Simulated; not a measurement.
# KCaF3 (model cell, started as cubic perovskite with Ca in the octahedra), mode at q = (-0.5, -0.5, -0.5) of 112.6i cm⁻¹, pattern of space group no. 167: energy from the parent against largest atomic shift, fitted and tested on a withheld row

System: KCaF3 (model cell, started as cubic perovskite with Ca in the octahedra), mode at q = (-0.5, -0.5, -0.5) of 112.6i cm⁻¹, pattern of space group no. 167, 2 K, 2 Ca and 6 F in the cell. Cell as run: a = 6.110, b = 6.110, c = 6.110 Å, angles 90.0, 60.0, 60.0°, 10 atoms. From the study “KCaF3 (model cell, started as cubic perovskite with Ca in the octahedra): following an unstable mode”.

Method: DFT LDA, scalar-relativistic, plane waves, PAW. Settings shared by all rows: cutoff 420 eV. Of the 5 patterns followed to their end from this parent, this one ends 4.02 meV/atom above the lowest, Imma. Another end point lies within 1 meV/atom; how such a difference moves with mesh and cutoff was not tested. Each path keeps the symmetry of its pattern, so a lower phase may lie along a pattern not tried. The starting cell was built on a prototype and not taken from a measurement, so the phase need not exist.

Results; the value marked ? is withheld:

| largest atomic shift (Å) | energy from the parent (meV/atom) |
| --- | --- |
| 0 | 0.00 |
| 0.04 | -0.42 |
| 0.08 | -1.68 |
| 0.14 | -4.97 |
| 0.22 | -11.42 |
| 0.32 | ? |
| 0.45 | -28.64 |
| 0.6 | -16.30 |

**Question.** Choose a law, fit it, and give the withheld energy from the parent (largest atomic shift = 0.32 Å).

**Law.** Measured from the parent, where it is zero, the energy is expanded in even powers of the amplitude, as for a mode whose two signs are alike. In symbols, E = c2 u² + c4 u⁴ + c6 u⁶, with energy from the parent in meV/atom.

**Fit.** Least squares on 6 rows gives c2 = -265.721, c4 = 615.608 and c6 = -9.0753.

| largest atomic shift (Å) | computed | fit | computed − fit |
| --- | --- | --- | --- |
| 0.04 | -0.42 | -0.424 | 0.004 |
| 0.08 | -1.68 | -1.675 | -0.005 |
| 0.14 | -4.97 | -4.972 | 0.002 |
| 0.22 | -11.42 | -11.420 | 0.000 |
| 0.45 | -28.64 | -28.640 | 0.000 |
| 0.6 | -16.30 | -16.300 | 0.000 |

The quadratic term is negative, so the parent is unstable along this mode; the fit's minimum lies at u = 0.466 Å, 28.8 meV/atom down.

**Prediction.** At largest atomic shift = 0.32 Å the law predicts -20.764 meV/atom. The computed value is -20.75 meV/atom, 0.014 above the prediction (0.1 % of it). The row lies between fitted rows, so this is an interpolation. The miss is 5.8 times the rms residual of the fit, 0.002.

Measured cost of this study's runs, whether or not they are used above (LDA, KCaF3, cutoff 420 eV), all on 4 threads of Arm Neoverse V1, shared host:

| run | atoms | k-mesh | q-mesh | runs | wall time |
| --- | --- | --- | --- | --- | --- |
| SCF | 5 | 4×4×4 | – | 1 | 1 s |
| cell relaxation | 5 | 4×4×4 | – | 1 | 3.3 s |
| cell relaxation | 5 | 6×6×6 | – | 1 | 2.1 s |
| cell relaxation | 5 | 8×8×8 | – | 1 | 3 s |
| DFPT phonons | 5 | 8×8×8 | – | 1 | 54 s |
| DFPT phonons | 5 | 8×8×8 | 4×4×4 | 1 | 12 min |
| SCF | 10 | 6×6×6 | – | 16 | 2.2 to 5.5 s each |
| cell relaxation | 10 | 6×6×6 | – | 2 | 11 to 31 s each |
| DFPT phonons | 10 | 6×6×6 | – | 1 | 6.7 min |

[Hosts, paths, dates, database ids (printed as entryN), source tags and the programs' standing remarks are cut or masked in the printed files.]
